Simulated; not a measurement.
# 1T-NiF2 monolayer: dipole of the cell against applied field, fitted and tested on a withheld row

System: 1T-NiF2 monolayer, 2 F and 1 Ni in the cell. Cell as run: a = 3.084, b = 3.084, c = 19.975 Å, angles 90.0, 90.0, 120.0°, 3 atoms. From the study “1T-NiF2 monolayer in a perpendicular field”.

Method: plane-wave DFT, PBE-D3(BJ), built-in PAW; response to a field along the normal, atoms held. Semilocal functionals give gaps that are too small, and excitons are not included.

Computed values, one withheld:

```
applied field (V/Å)  dipole of the cell (e·Å)
               -0.2                  -0.02240
               -0.1                  -0.01120
                  0                   0.00000
                0.1                         ?
                0.2                   0.02240
               0.35                   0.03920
```

Q: Choose a law, fit it, and give the withheld dipole of the cell (applied field = 0.1 V/Å).

**Law.** In a weak field the induced dipole is proportional to the field, so the points should lie on a straight line whose intercept is the permanent dipole. In symbols, p = c0 + c1 F, with dipole of the cell in e·Å.

**Fit.** Least squares on 5 rows: the means are 0.05 for F and 0.0056 for the value; the sums about the means are Sxx = 0.2 and Sxy = 0.0224. So c1 = Sxy/Sxx = 0.112 and c0 = 0.0056 − c1 × 0.05 = 0.

```
applied field (V/Å)  computed        fit  computed − fit
               -0.2  -0.02240  -0.022400        0.000000
               -0.1  -0.01120  -0.011200        0.000000
                  0   0.00000   0.000000        0.000000
                0.2   0.02240   0.022400        0.000000
               0.35   0.03920   0.039200        0.000000
```

The slope, 0.112 e Å²/V, is the response of the cell; times 14.40 eV Å it is a polarisability volume α of 1.61 Å³. Over the cell's area of 8.235 Å², 4πα/A = 2.46 Å, which in a slab model is d (1 − 1/ε).

**Prediction.** At applied field = 0.1 V/Å the law predicts 0.011200 e·Å. The computed value is 0.01120 e·Å, within one unit of its last digit of the prediction. The row lies between fitted rows, so this is an interpolation. The miss is of the size of the rounding of the printed values.

Wall times in the study that this comes from, which may hold more runs than are used here (PBE-D3(BJ), spin-polarised, NiF2, 3 atoms, k-mesh 24×24×1, cutoff 420 eV):

| run | hardware | runs | wall time |
| --- | --- | --- | --- |
| SCF, bands and DOS | 2 threads of Arm Neoverse N1, shared host | 2 | 2.9 to 3.2 min each |
| SCF and bands | 2 threads of Arm Neoverse N1, overloaded host | 3 | 2.7 to 2.9 min each |
| SCF and bands | 2 threads of Arm Neoverse N1, shared host | 1 | 2.5 min |

[Logs are printed without paths, hosts, clocks, repeated set-up lines and the standing remarks that a program may print on its own settings, such as how far it seeks lower states.]

[Hosts, paths, dates, database ids (printed as entryN), source tags and the programs' standing remarks are cut or masked in the printed files.]

[Maps of the electrostatic potential energy from the program leave out the sawtooth potential of an applied field or a dipole correction, so their vacuum need not be flat; planar profiles and work functions include it.]
